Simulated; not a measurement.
## Zr2N(OH)2 MXene monolayer in a perpendicular field

The cell holds 7 atoms: 2 H, 2 O, 2 Zr and 1 N. Cell: a = 3.245 Å, b = 3.245 Å, c = 25.081 Å, α = 90.0°, β = 90.0°, γ = 120.0°. Vacuum lies along c.

```xyz
7
Lattice="3.2453 0.0000 0.0000 -1.6226 2.8105 0.0000 0.0000 0.0000 25.0810" Properties=species:S:1:pos:R:3
H     0.0000    1.8737    9.0000
O     0.0000    1.8737    9.9763
Zr    1.6226    0.9368   11.3246
N     0.0000    0.0000   12.5405
Zr    0.0000    1.8737   13.7564
O     1.6226    0.9368   15.1047
H     1.6226    0.9368   16.0810
```

```
method                                        : plane-wave DFT, PBE-D3(BJ), built-in PAW (and 3 further levels or steps)
program                                       : unnamed code
settings of one run                           : cutoff 420 eV, 18×18×1 k-mesh, smearing width 0.05 eV, 1 layers, stack Zr2N(OH)2 MXene monolayer
cost                                          : 10 runs, 6.6 min in all on 4 threads of Intel Xeon Platinum 8259CL at 2.50GHz (Skylake/Cascade Lake), shared host (the runs of this entry)
notes                                         : The program’s warnings: xc potential rough in thin density. There is no gap over 0.03 eV, with or without the field. The first relaxation ran with spin and lost its moment, and the later runs have none; other magnetic states were not tried. Spin-orbit coupling is left out. The MXene’s terminations sit over the metal atoms of its far layer; the site over carbon or nitrogen, which some compounds prefer, was not run.
gap without field                             : none
work function, upper face                     : 2.35 eV
equivalent conductor thickness, atoms held    : 12.8 Å
equivalent conductor thickness, atoms relaxed : 13.0 Å
```

The induced dipole equals that of a perfect conductor 12.84 Å thick, while the outer atoms lie 7.08 Å apart. Letting the atoms follow the field adds 0.15 Å to the equivalent conductor thickness: the ionic part of the response.

[Logs are printed without paths, hosts, clocks, repeated set-up lines and the standing remarks that a program may print on its own settings, such as how far it seeks lower states.]

[Hosts, paths, dates, database ids (printed as entryN), source tags and the programs' standing remarks are cut or masked in the printed files.]

[Maps of the electrostatic potential energy from the program leave out the sawtooth potential of an applied field or a dipole correction, so their vacuum need not be flat; planar profiles and work functions include it.]
